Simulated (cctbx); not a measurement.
# Symmetry from intensities

Cell: a = 4.9280 Å, b = 4.9280 Å, c = 4.9280 Å, α = 90.00°, β = 90.00°, γ = 90.00°. Expected content of the cell: Ta2 P6.

The data are simulated with cctbx, not measured: Cu Kα, λ = 1.54184 Å, to d = 0.83 Å, 80 % of the full sphere, strongest reflection 40000 counts, noise from counting, a 1.5 % proportional error and a noise floor of 4 counts (s.d.); no absorption, some extinction.

A first pass over the reflections prints:

```text
712 reflections to d = 0.833 A
centring   violations  <I/sigma> of those
    A        274 of   360     37.7
    B        265 of   350     37.5
    C        271 of   358     37.6
    I        133 of   368     12.8
    R        315 of   467     34.5
    F        405 of   534     37.6
Laue class    unique    Rint  (classes that these axes allow; Friedel mates merged)
P -1              425   0.009
P 1 2/m 1         250   0.011
P 1 1 2/m         249   0.011
P 2/m 1 1         248   0.010
P m m m           154   0.012
P 4/m             128   0.013
P 4/m m m          89   0.013
R -3 :R           151   0.012
R -3 m :R          97   0.013
P m -3             54   0.013
P m -3 m           39   0.013
space group    extra absences  I>4sigma  <I/sigma>
P 4 3 2                 0          0         -  acentric
P 42 3 2               12          0       0.2  acentric
P -4 3 m                0          0         -  acentric
P -4 3 n              157          0      -0.0  acentric
P m -3 m                0          0         -  centric
P m -3 n              157          0      -0.0  centric
Wilson B = 1.54 A^2   <|E^2-1|> = 0.685 (0.968 centric, 0.736 acentric)   E^2>4: 0.0 %
shell (A)         n   <I/sigma>
 4.93 - 1.20     15    134.0
 1.20 - 0.95     13    144.7
 0.95 - 0.83     11    119.0
```

Q: Read the symmetry from these tables.

Every centring test has many violations, so the lattice is primitive.

Rint stays low (0.009 to 0.013) up to P m -3 m, the highest class in these axes.

6 settings pass the absence test. The most absences obeyed, 157, belong to P -4 3 n and P m -3 n, which absences can't tell apart.

⟨|E²−1|⟩ = 0.685 leans to a non-centrosymmetric structure. Here that hint misleads: the statistic assumes many like atoms on general positions, and few, heavy or special-position atoms break it. The Wilson B of 1.54 Å² means U ≈ 0.0195 Å².

The true group is Pm-3n (no. 223), Laue class m-3m, centrosymmetric. The tables only narrow the choice to the tied entries; cell content, site symmetry and trial solutions must settle it.

This is a model crystal, built by substitution and not relaxed, with assumed displacement parameters.

Measured cost: 0.37 s on 1 thread of Arm Neoverse V2, shared host (cctbx, space-group search, TaP3).

[Logs are printed without paths, hosts, clocks, repeated set-up lines and the standing remarks that a program may print on its own settings, such as how far it seeks lower states.]
